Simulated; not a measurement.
# Photoemission of the MXene Ti3N2 with F ends, part 3 of 4

Wanted: the XPS lines and the band structure of the MXene Ti3N2 with F ends.

DFT, r2SCAN, plane-wave PAW, default files, scalar-relativistic.

So far, work function, upper face (eV): step 2 (relaxing the atoms) 4.12.

### Step 3. Layer-resolved bands, DOS and potential (continued)

The intensity has structure finer than the step of the table below, so its rows give means over 1 eV, whole bins alone (the curve runs from -29.4 to 1.38 eV). Peaks (eV: height): F K -7.9: 99.6; F K, E along x -7.8: 105; F K, E along y -7.8: 105; F K, E along z -8.1: 131; Ti L-alpha -16.7: 29.9, -8.0: 40.4, -5.6: 94.2, -0.3: 99.9.

Shapes are the site's partial DOS without matrix elements, which overweights lines from ligand s bands. Table of intensity by emission energy less the core level's binding energy, zero at the Fermi level; means over each step; 7 of 9 lines; values in % of the unpolarised maximum:

| emission energy less the core level's binding energy (eV) | F K | F K, E along x | F K, E along y | F K, E along z | Ti L-alpha | N K | N K, E along x |
| --- | --- | --- | --- | --- | --- | --- | --- |
| -28 | 0.0369 | 0.0123 | 0.0123 | 0.0860 | 1.51 | 0.0136 | 0.00885 |
| -27 | 0.0677 | 0.0148 | 0.0148 | 0.173 | 3.55 | 0.0205 | 0.0142 |
| -26 | 0.0153 | 0.0136 | 0.0136 | 0.0186 | 0.159 | 0.00807 | 0.00795 |
| -25 | 0.0156 | 0.0152 | 0.0152 | 0.0165 | 0.0778 | 0.00875 | 0.00872 |
| -24 | 0.0173 | 0.0171 | 0.0171 | 0.0175 | 0.0661 | 0.00972 | 0.00971 |
| -23 | 0.0195 | 0.0195 | 0.0195 | 0.0195 | 0.0684 | 0.0109 | 0.0109 |
| -22 | 0.0223 | 0.0224 | 0.0224 | 0.0222 | 0.0787 | 0.0123 | 0.0123 |
| -21 | 0.0259 | 0.0260 | 0.0260 | 0.0257 | 0.0989 | 0.0141 | 0.0141 |
| -20 | 0.0304 | 0.0306 | 0.0306 | 0.0301 | 0.140 | 0.0163 | 0.0163 |
| -19 | 0.0365 | 0.0366 | 0.0366 | 0.0362 | 0.248 | 0.0194 | 0.0195 |
| -18 | 0.0487 | 0.0457 | 0.0457 | 0.0547 | 1.07 | 0.0376 | 0.0377 |
| -17 | 0.0839 | 0.0744 | 0.0744 | 0.103 | 17.1 | 0.148 | 0.162 |
| -16 | 0.0744 | 0.0747 | 0.0747 | 0.0738 | 4.60 | 0.0481 | 0.0506 |
| -15 | 0.0906 | 0.0920 | 0.0920 | 0.0879 | 0.435 | 0.0404 | 0.0405 |
| -14 | 0.124 | 0.126 | 0.126 | 0.119 | 0.278 | 0.0509 | 0.0510 |
| -13 | 0.181 | 0.186 | 0.186 | 0.172 | 0.278 | 0.0675 | 0.0675 |
| -12 | 0.292 | 0.301 | 0.301 | 0.273 | 0.350 | 0.0951 | 0.0950 |
| -11 | 0.556 | 0.582 | 0.582 | 0.503 | 0.534 | 0.148 | 0.147 |
| -10 | 1.64 | 1.82 | 1.82 | 1.30 | 1.23 | 0.304 | 0.295 |
| -9 | 26.9 | 32.5 | 32.5 | 15.7 | 14.8 | 4.19 | 3.05 |
| -8 | 76.1 | 73.5 | 73.5 | 81.4 | 33.9 | 10.2 | 11.0 |
| -7 | 12.6 | 11.4 | 11.4 | 15.0 | 21.6 | 23.0 | 24.1 |
| -6 | 5.35 | 3.93 | 3.93 | 8.19 | 60.7 | 67.9 | 72.0 |
| -5 | 3.51 | 2.96 | 2.96 | 4.60 | 46.8 | 52.4 | 45.9 |
| -4 | 0.668 | 0.654 | 0.654 | 0.697 | 6.31 | 4.98 | 5.77 |
| -3 | 0.294 | 0.252 | 0.252 | 0.377 | 9.55 | 0.591 | 0.613 |
| -2 | 0.482 | 0.363 | 0.363 | 0.718 | 36.0 | 1.06 | 1.32 |
| -1 | 0.643 | 0.531 | 0.531 | 0.861 | 62.6 | 2.13 | 2.38 |
| 0 | 0.557 | 0.500 | 0.500 | 0.586 | 57.4 | 2.13 | 1.91 |

Sums over each group's atoms; left-over states aren't shared out by site. Site centres, by row:

| group | element | shell | occupied states | centre of occupied part (eV) | centre up to the window's top (eV) |
| --- | --- | --- | --- | --- | --- |
| layer 1 | F | 2s | 1.867 | -27.05 | -26.99 |
| layer 1 | F | 2p | 5.589 | -7.888 | -7.766 |
| layer 2 | Ti | 4s | 0.389 | -14.12 | -13.8 |
| layer 2 | Ti | 3d | 2.619 | -5.026 | -2.606 |
| layer 3 | N | 2s | 1.499 | -16.55 | -16.52 |
| layer 3 | N | 2p | 4.127 | -5.812 | -5.628 |
| inner group | Ti | 4s | 0.4333 | -12.29 | -12.21 |
| inner group | Ti | 3d | 2.786 | -4.718 | -3.737 |
| inner group | N | 2s | 1.499 | -16.55 | -16.52 |
| inner group | N | 2p | 4.127 | -5.812 | -5.628 |
| other layers | Ti | 4s | 0.389 | -14.12 | -13.8 |
| other layers | Ti | 3d | 2.619 | -5.026 | -2.606 |
| other layers | F | 2s | 1.867 | -27.05 | -26.99 |
| other layers | F | 2p | 5.589 | -7.888 | -7.766 |

Recipe: projected DOS times atomic cross section and asymmetry factor (linear light, 30° from the polarisation), occupied states only, Fermi edge at 300 K, a Lorentzian width of 0.2 eV growing by 0 eV per eV of binding energy, and a resolution of 0.2 eV. Each atom is damped by exp[−depth/(λ cos θ)], θ = 45° from the normal, λ from the universal curve. Curves are cut 10 eV under the photon energy, above any shell that the free atom's threshold puts out of reach, or at the lower edge of the window: 11.2 eV at 21.2 eV, 29.4 eV at 40.8 eV, 29.4 eV at 150 eV, 29.4 eV at 1486.7 eV and 29.4 eV at 9251.7 eV. A star in tables and legends marks shells that hold the states left over by the projection (0.5 % of the filled ones), a stand-in for orbitals that the files don't project on. Matrix elements of the solid and inelastic losses aren't modelled, nor non-dipole terms, which matter above 3 keV.

Share of each shell in the spectrum's area (%), by photon energy:

| shell | 21.2 eV | 40.8 eV | 150 eV | 1486.7 eV | 9251.7 eV |
| --- | --- | --- | --- | --- | --- |
| F 2s | 0.0 | 3.3 | 17.7 | 60.4 | 69.9 |
| F 2p | 32.7 | 49.7 | 42.1 | 9.9 | 1.5 |
| Ti 4s | 0.1 | 0.2 | 0.4 | 3.1 | 9.4 |
| Ti 3d | 22.1 | 23.0 | 23.8 | 5.4 | 0.4 |
| N 2s | 0.0 | 3.5 | 7.8 | 19.5 | 18.5 |
| N 2p | 45.0 | 20.4 | 8.1 | 1.4 | 0.2 |

Regions along c: top from 12.7 to 18.7 Å, middle from 9.6 to 12.7 Å. The top region's edge passes close to a layer, so the weights are only a guide.

States with weight above 0.08 nearest the zero at K of the zone, within the window kept, -8.0 to 1.4 eV (levels that the program groups as degenerate share a row):

| E (eV) | weight, total | weight, top | weight, middle | spin |
| --- | --- | --- | --- | --- |
| -5.62 | 2.00 | 0.43 | 1.14 | down |
| -5.54 | 2.00 | 0.42 | 1.16 | up |
| -0.13 | 2.00 | 0.71 | 0.58 | down |
| 0.18 | 1.00 | 0.34 | 0.32 | down |
| 0.34 | 2.00 | 0.51 | 0.98 | up |
| 0.47 | 1.00 | 0.22 | 0.57 | up |
| 0.51 | 2.00 | 0.90 | 0.20 | down |
| 0.56 | 1.00 | 0.46 | 0.09 | down |
| 1.26 | 1.00 | 0.47 | 0.07 | up |
| 1.30 | 2.00 | 0.91 | 0.19 | up |

States with weight above 0.08 nearest the zero at Γ of the zone, within the window kept, -8.0 to 1.4 eV (levels that the program groups as degenerate share a row):

| E (eV) | weight, total | weight, top | weight, middle | spin |
| --- | --- | --- | --- | --- |
| -0.87 | 2.00 | 0.63 | 0.74 | down |
| -0.45 | 2.00 | 0.37 | 1.26 | up |
| -0.39 | 1.00 | 0.23 | 0.55 | down |
| -0.27 | 1.00 | 0.16 | 0.68 | up |
| -0.18 | 2.00 | 0.91 | 0.17 | down |
| 0.59 | 1.00 | 0.36 | 0.28 | down |
| 0.84 | 2.00 | 0.92 | 0.17 | up |
| 1.04 | 2.00 | 0.53 | 0.95 | down |
| 1.17 | 2.00 | 0.49 | 1.03 | up |
| 1.19 | 1.00 | 0.36 | 0.28 | up |

States with weight above 0.08 nearest the zero at M of the zone, within the window kept, -8.0 to 1.4 eV (levels that the program groups as degenerate share a row):

| E (eV) | weight, total | weight, top | weight, middle | spin |
| --- | --- | --- | --- | --- |
| -4.83 | 1.00 | 0.16 | 0.68 | down |
| -4.72 | 1.00 | 0.15 | 0.69 | up |
| -2.84 | 1.00 | 0.25 | 0.50 | down |
| -2.57 | 1.00 | 0.21 | 0.59 | up |
| -0.58 | 1.00 | 0.37 | 0.26 | down |
| 0.16 | 1.00 | 0.38 | 0.24 | up |
| 1.08 | 1.00 | 0.44 | 0.11 | down |
| 1.18 | 1.00 | 0.49 | 0.03 | down |
| 1.23 | 1.00 | 0.39 | 0.21 | down |
| 1.29 | 1.00 | 0.45 | 0.09 | down |

The largest force component on a free atom is 0.046 eV/Å, a little over the usual target of 0.03 eV/Å. At the Fermi level the DOS is 3.25 states/eV a cell, and on the broadened curves Ti 3d holds 90 % of the total there.

### Step 4. Core levels by total-energy differences

System of this step: Ti3N2F2. The cell holds 28 atoms: 8 F, 12 Ti and 8 N. Its edges and angles: a = 6.049 Å, b = 6.049 Å, c = 22.300 Å, α = 90.0°, β = 90.0°, γ = 120.0°. It derives from Ti3N2. How the cell was made: MXene sheet; termination: F; lattice typed at the start. Regions: L1, 4 atoms (4 F); L2, 4 atoms (4 Ti); L3, 4 atoms (4 N); in, 8 atoms (4 Ti and 4 N); rest, 8 atoms (4 Ti and 4 F). Vacuum lies along c.

Core levels are what XPS measures. Each chosen atom gets a core hole in a self-consistent pass of its own, in a cell repeated 2×2×1 to part the hole from its images.

The input, input.yaml:

```yaml
crystal:
  lattice:
    - [6.0491299059, 0.0, 0.0]
    - [-3.024564953, 5.2387001693, 0.0]
    - [0.0, 0.0, 22.3]
  atoms:
    - { symbol: F, position: [0.3333333333, 0.1666666667, 0.6591746852] }
    - { symbol: F, position: [0.3333333333, 0.6666666667, 0.6591746852] }
    - { symbol: F, position: [0.8333333333, 0.1666666667, 0.6591746852] }
    - { symbol: F, position: [0.8333333333, 0.6666666667, 0.6591746852] }
    - { symbol: Ti, position: [0.1666666667, 0.3333333333, 0.6039832549], spin: -0.6 }
    - { symbol: Ti, position: [0.1666666667, 0.8333333333, 0.6039832549], spin: -0.6 }
    - { symbol: Ti, position: [0.6666666667, 0.3333333333, 0.6039832549], spin: -0.6 }
    - { symbol: Ti, position: [0.6666666667, 0.8333333333, 0.6039832549], spin: -0.6 }
    - { symbol: "N", position: [0.0, 0.0, 0.555886707] }
    - { symbol: "N", position: [0.0, 0.5, 0.555886707] }
    - { symbol: "N", position: [0.5, 0.0, 0.555886707] }
    - { symbol: "N", position: [0.5, 0.5, 0.555886707] }
    - { symbol: Ti, position: [0.3333333333, 0.1666666667, 0.5], spin: -0.6 }
    - { symbol: Ti, position: [0.3333333333, 0.6666666667, 0.5], spin: -0.6 }
    - { symbol: Ti, position: [0.8333333333, 0.1666666667, 0.5], spin: -0.6 }
    - { symbol: Ti, position: [0.8333333333, 0.6666666667, 0.5], spin: -0.6 }
    - { symbol: "N", position: [0.1666666667, 0.3333333333, 0.444113293] }
    - { symbol: "N", position: [0.1666666667, 0.8333333333, 0.444113293] }
    - { symbol: "N", position: [0.6666666667, 0.3333333333, 0.444113293] }
    - { symbol: "N", position: [0.6666666667, 0.8333333333, 0.444113293] }
    - { symbol: Ti, position: [0.0, 0.0, 0.3960167451], spin: -0.6 }
    - { symbol: Ti, position: [0.0, 0.5, 0.3960167451], spin: -0.6 }
    - { symbol: Ti, position: [0.5, 0.0, 0.3960167451], spin: -0.6 }
    - { symbol: Ti, position: [0.5, 0.5, 0.3960167451], spin: -0.6 }
    - { symbol: F, position: [0.3333333333, 0.1666666667, 0.3408253148] }
    - { symbol: F, position: [0.3333333333, 0.6666666667, 0.3408253148] }
    - { symbol: F, position: [0.8333333333, 0.1666666667, 0.3408253148] }
    - { symbol: F, position: [0.8333333333, 0.6666666667, 0.3408253148] }
magnetization:
  spin_polarized: true
kpoints:
  mp_grid: { grid: [6, 6, 1] }
scf:
  occupations: { method: fermi_dirac, width: 0.05 }
  n_extra_bands: 8
hamiltonian:
  xc: r2scan
  pseudopotentials: { kind: paw }
output:
  forces: true
  write_potential: true
  volumetric_format: []
  core_levels:
    shells: { F: "1s", Ti: "2p", "N": "1s" }
    counted_from: fermi_level
```

Launch:

```bash
dft run input.yaml --threads 8 --pin off --max-ram 12288MiB --backend cpu --events-out ev --progress --plain --runs-dir out
```

Numbers of over 12 decimals in the logs are rounded to 6 here.

Output:

```text
Warning: the band count 128 (scf.n_extra_bands) hosts the net moment |M| = 7.2000 μB (N_el = 240) but caps the reachable moment at 2·n_bands − N_el = 16.0000 μB, below the 152 bands that the automatic rule leaves for it — a moment growing past the seed, or the majority channel's smearing tail, pins there with fewer empty majority states than that count leaves; raise or omit scf.n_extra_bands unless the cap is intended
scf.n_extra_bands = 8 over 120 filled bands (N_el = 240.0): the run solves 128 bands
Engine: dft, aarch64-unknown-linux-gnu
Pseudopotentials: kind: paw
Pseudopotential: F, paw, valence charge 7, recommended cutoff 500 eV (meta_gga), F.paw
Pseudopotential: Ti, paw, valence charge 12, recommended cutoff 500 eV (meta_gga), Ti.paw
Pseudopotential: N, paw, valence charge 5, recommended cutoff 500 eV (meta_gga), N.paw
Functional definition: r2SCAN
  parameter k0 = 0.174
  parameter k1 = 0.065
  parameter a1 = 4.9479
  exchange = r2scan_x(k0 = k0, k1 = k1, a1 = a1)
  correlation = r2scan_c
Crystal: 28 atoms, lattice volume = 706.678 Å³
Basis set: ecut = 500 eV, 17817 PW (Γ), exchange–correlation on 180×180×720 points (64 copies of the dense FFT grid, shifted against one another)
Bands: 128, of which v1, the nominal top of the filled ones, is band 120 counted from 1 (119 counted from 0)
Symmetry: 48 space group operations
Space group: P-3m1 (ITA 164), of the structure as read, at distance tolerance 8.9e-5 Å
Magnetic group: BNS 164.85 (UNI 1315), of the structure as read, at distance tolerance 8.9e-5 Å
k-points: 7 of 36
Non-local potential: F, projectors of the file, l = 0: 2, l = 1: 2, l = 2: 1
Non-local potential: Ti, projectors of the file, l = 0: 3, l = 1: 2, l = 2: 3, l = 3: 1
Non-local potential: N, projectors of the file, l = 0: 2, l = 1: 2, l = 2: 1
PAW form: soft (Blöchl's): semilocal exchange-correlation on the pseudo side does not see the compensation charge
PAW frozen core: F, regenerated for the run's functional (the file was generated under x = pbe(κ = 0.804, μ = 0.219515), c = pbe(β = 0.066725))
PAW frozen core: Ti, regenerated for the run's functional (the file was generated under x = pbe(κ = 0.804, μ = 0.219515), c = pbe(β = 0.066725))
PAW frozen core: N, regenerated for the run's functional (the file was generated under x = pbe(κ = 0.804, μ = 0.219515), c = pbe(β = 0.066725))
PAW one-centre angular grid: F, 302 points (default); XC on 160 Gauss nodes
PAW one-centre angular grid: Ti, 590 points (default); XC on 160 Gauss nodes
PAW one-centre angular grid: N, 302 points (default); XC on 160 Gauss nodes
Initial density: superposition of atomic densities (neutral atoms: chi_scale 0, normalization atom)
Starting moments: Σ|m| = 7.2 μB on 12 of 28 sites
Initial wavefunctions: pseudopotential atomic-orbital guess
Functional: x = r2scan, c = r2scan; τ floored in thin density (d = 2e-4 eV/Å³)
[...]
SCF iter   3: F=—  HF=-39653.713645 eV  |F-HF|=—  |Δ(HF+E_count)|=    9.72e0  Δρ=1.47e-2 (↑1.47e-2 ↓1.25e-2)  dr2=1.80e0  dr2_τ=4.91e-1  dr2_m=2.72e-1  M=-2.675 μB ∫|m|=2.900 μB  β_m=0.30  ethr=3.10e-3  ⟨swp⟩=5.1  Hψ=4870  notcnv=0  κ⁻¹=1.0e-2(r=2)
SCF iter   4: F=—  HF=-39654.060903 eV  |F-HF|=—  |Δ(HF+E_count)|=   3.47e-1  Δρ=8.00e-3 (↑7.15e-3 ↓8.00e-3)  dr2=9.11e-1  dr2_τ=2.19e-2  dr2_m=1.95e-1  M=-2.341 μB ∫|m|=2.503 μB  β_m=0.30  ethr=7.49e-4  ⟨swp⟩=3.0  Hψ=3493  notcnv=0  κ⁻¹=1.1e-3(r=3)
SCF iter   5: F=—  HF=-39654.193804 eV  |F-HF|=—  |Δ(HF+E_count)|=   1.33e-1  Δρ=5.28e-3 (↑5.28e-3 ↓4.11e-3)  dr2=1.62e-1  dr2_τ=1.10e-2  dr2_m=1.08e-1  M=-2.391 μB ∫|m|=2.527 μB  β_m=0.30  ethr=3.80e-4  ⟨swp⟩=2.8  Hψ=2884  notcnv=0  κ⁻¹=1.4e-4(r=4)
SCF iter   6: F=—  HF=-39654.234100 eV  |F-HF|=—  |Δ(HF+E_count)|=   4.03e-2  Δρ=3.69e-3 (↑3.20e-3 ↓3.69e-3)  dr2=1.94e-2  dr2_τ=3.07e-3  dr2_m=7.31e-2  M=-2.239 μB ∫|m|=2.354 μB  β_m=0.30  ethr=6.75e-5  ⟨swp⟩=2.6  Hψ=3354  notcnv=0  κ⁻¹=2.9e-5(r=5)
SCF iter   7: F=—  HF=-39654.252776 eV  |F-HF|=—  |Δ(HF+E_count)|=   1.87e-2  Δρ=2.77e-3 (↑2.61e-3 ↓2.77e-3)  dr2=1.41e-3  dr2_τ=9.13e-4  dr2_m=4.64e-2  M=-2.183 μB ∫|m|=2.287 μB  β_m=0.30  ethr=8.08e-6  ⟨swp⟩=2.9  Hψ=3526  notcnv=0  κ⁻¹=3.0e-6(r=6)
SCF iter   8: F=—  HF=-39654.266939 eV  |F-HF|=—  |Δ(HF+E_count)|=   1.42e-2  Δρ=2.22e-3 (↑2.12e-3 ↓2.22e-3)  dr2=6.76e-4  dr2_τ=5.18e-4  dr2_m=3.03e-2  M=-2.134 μB ∫|m|=2.243 μB  β_m=1.20  ethr=5.89e-7  ⟨swp⟩=3.4  Hψ=3828  notcnv=0
Mixer restart at iter 8: flushing history
spin-set hold released at iteration 8 (site moments contracting): the magnetisation degrees of freedom join the quasi-Newton model from the next iteration; the mixer history was flushed
SCF iter   9: F=—  HF=-39654.271969 eV  |F-HF|=—  |Δ(HF+E_count)|=   5.03e-3  Δρ=4.97e-4 (↑4.73e-4 ↓4.97e-4)  dr2=2.15e-4  dr2_τ=1.47e-4  dr2_m=1.46e-3  M=-2.106 μB ∫|m|=2.391 μB  β_m=1.20  ethr=2.82e-7  ⟨swp⟩=4.3  Hψ=4474  notcnv=0  κ⁻¹=1.0e0(r=1)
[...]
SCF 1 converged in 45 iterations: F = -39654.289265 eV  dr2 = 2.03e-9
[...]
Following the negative reading down, search 1: the free energy F (with its fill's electron-count term) along its direction. At the converged state itself: F - F(close) = +3.638e-11 eV
  point 1 (+, 4.0e-4 eV away): F - F(close) = -1.001e-6 eV
  point 2 (+, 1.6e-3 eV away): F - F(close) = -3.891e-6 eV
  point 3 (+, 6.4e-3 eV away): F - F(close) = -1.484e-5 eV
  point 4 (+, 2.6e-2 eV away): F - F(close) = -5.692e-5 eV
  point 5 (+, 1.0e-1 eV away): F - F(close) = -2.335e-4 eV
  point 6 (+, 4.1e-1 eV away): F - F(close) = -2.213e-3 eV
  point 7 (+, 1.6e0 eV away): F - F(close) = -3.738e-2 eV
  point 8 (+, 6.6e0 eV away): F - F(close) = +2.302e-1 eV
  point 9 (-, 1.0e-1 eV away): F - F(close) = -2.289e-4 eV
  point 10 (-, 4.1e-1 eV away): F - F(close) = -2.179e-3 eV
  point 11 (-, 1.6e0 eV away): F - F(close) = -3.726e-2 eV
  point 12 (-, 6.6e0 eV away): F - F(close) = +2.291e-1 eV
[...]
Starting moments: Σ|m| = 7.2 μB on 12 of 28 sites; this step starts from the density that it was given
[...]
spin=Collinear: LDOS preconditioning applied to the charge; magnetization (m = ρ↑ − ρ↓) channel mixes plain (no charge-response kernel on spin).
[...]
SCF 2 converged in 14 iterations: F = -39654.378603 eV  dr2 = 3.64e-9
[...]
```

Run time: 12 min. Hardware: 8 threads of Arm Neoverse N1, shared host; peak memory 6.6 GiB.

The run was cut off at the time limit after its SCF loop had closed; no result of it is taken.

(Continued in part 4 of 4.)

[Logs are printed without paths, hosts, clocks, repeated set-up lines and the standing remarks that a program may print on its own settings, such as how far it seeks lower states.]

[Hosts, paths, dates, database ids (printed as entryN), source tags and the programs' standing remarks are cut or masked in the printed files.]

[Maps of the electrostatic potential energy from the program leave out the sawtooth potential of an applied field or a dipole correction, so their vacuum need not be flat; work functions include it.]
